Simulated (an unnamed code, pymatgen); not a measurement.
# AlB4W3: calculated diffraction lines

Space group Pmmm (no. 47), a = 3.0863 Å, b = 3.1841 Å, c = 8.4001 Å.

```
site  atom    x    y       z
  1b     W  1/2    0       0
  2q     W    0    0  0.6968
  1h    Al  1/2  1/2     1/2
  2r     B    0  1/2  0.8933
  2t     B  1/2  1/2  0.7777
```

A made-up structure: cell and coordinates come from a PBE relaxation of a made-up starting structure.

Predict the lines for neutrons of λ = 2.52 Å (absorption by B left out), 0° to 150° (lines of intensity 1 or more), with isotropic B of 0.24 Å² (W), 0.53 Å² (Al) and 0.67 Å² (B).

| 2θ (°) | d (Å) | I | hkl |
| --- | --- | --- | --- |
| 17.254 | 8.4001 | 57.2 | 001 |
| 34.915 | 4.2000 | 9.9 | 002 |
| 46.622 | 3.1841 | 12.1 | 010 |
| 50.073 | 2.9774 | 5.4 | 011 |
| 60.879 | 2.4870 | 2.3 | 102 |
| 69.301 | 2.2161 | 9.1 | 110 |
| 72.034 | 2.1428 | 80.3 | 111 |
| 73.631 | 2.1027 | 83.7 | 013 |
| 73.739 | 2.1000 | 5.2 | 004 |
| 74.832 | 2.0737 | 6.8 | 103 |
| 80.011 | 1.9600 | 100.0 | 112 |
| 91.901 | 1.7531 | 2.5 | 014 |
| 93.058 | 1.7362 | 51.2 | 104 |
| 97.180 | 1.6800 | 5.0 | 005 |
| 104.641 | 1.5920 | 66.6 | 020 |
| 107.323 | 1.5642 | 5.8 | 021 |
| 109.476 | 1.5431 | 65.8 | 200 |
| 111.502 | 1.5243 | 55.8 | 114 |
| 112.236 | 1.5177 | 5.8 | 201 |
| 115.642 | 1.4887 | 4.0 | 022 |
| 117.280 | 1.4756 | 75.4 | 105 |
| 120.891 | 1.4485 | 4.0 | 202 |
| 130.286 | 1.3886 | 7.7 | 210 |
| 133.757 | 1.3700 | 4.3 | 211 |
| 140.005 | 1.3408 | 3.9 | 122 |

The strongest lines are 112 at 80.01°, 013 at 73.63° and 111 at 72.03°. Calculated with pymatgen: kinematic powder neutron diffraction, constant wavelength, bound coherent scattering lengths of natural elements, Lorentz factor 1/(sin² θ cos θ), nuclear scattering alone.

Intensity goes as |F|² × multiplicity × Lorentz factor, with F = Σ b exp(−B s²) × Σ exp 2πi(hx + ky + lz) over the elements, s = sin θ/λ (b in fm):

| hkl | s (Å⁻¹) | W: b·T × phase sum | Al: b·T × phase sum | B: b·T × phase sum | abs F | m | L | I |
| --- | --- | --- | --- | --- | --- | --- | --- | --- |
| 112 | 0.255 | 4.78 × (-2.57) | 3.33 × (1.00) | 5.07 × (-2.34) | 20.8 | 8 | 3.2 | 100.0 |
| 102 | 0.201 | 4.81 × (-2.57) | 3.38 × (-1.00) | 5.16 × (2.34) | 3.7 | 4 | 4.5 | 2.3 |
| 103 | 0.241 | 4.79 × (0.69) | 3.34 × (1.00) | 5.10 × (0.14) | 7.4 | 4 | 3.4 | 6.8 |

For 112, |F| is 55 % of what all atoms in phase would give; for 102 it is 10 %.

Wall times of the underlying runs (AlB4W3), all on 4 threads of Arm Neoverse V2, shared host:

| program | run | level | atoms | k-mesh | cutoff | wall time |
| --- | --- | --- | --- | --- | --- | --- |
| pymatgen | neutron powder pattern | – | – | – | – | 1.3 s |
| unnamed code | cell relaxation | PBE | 8 | 8×8×3 | 420 eV | 20 s |

[Logs are printed without paths, hosts, clocks, repeated set-up lines and the standing remarks that a program may print on its own settings, such as how far it seeks lower states.]

[A formula made up here can match a known compound.]
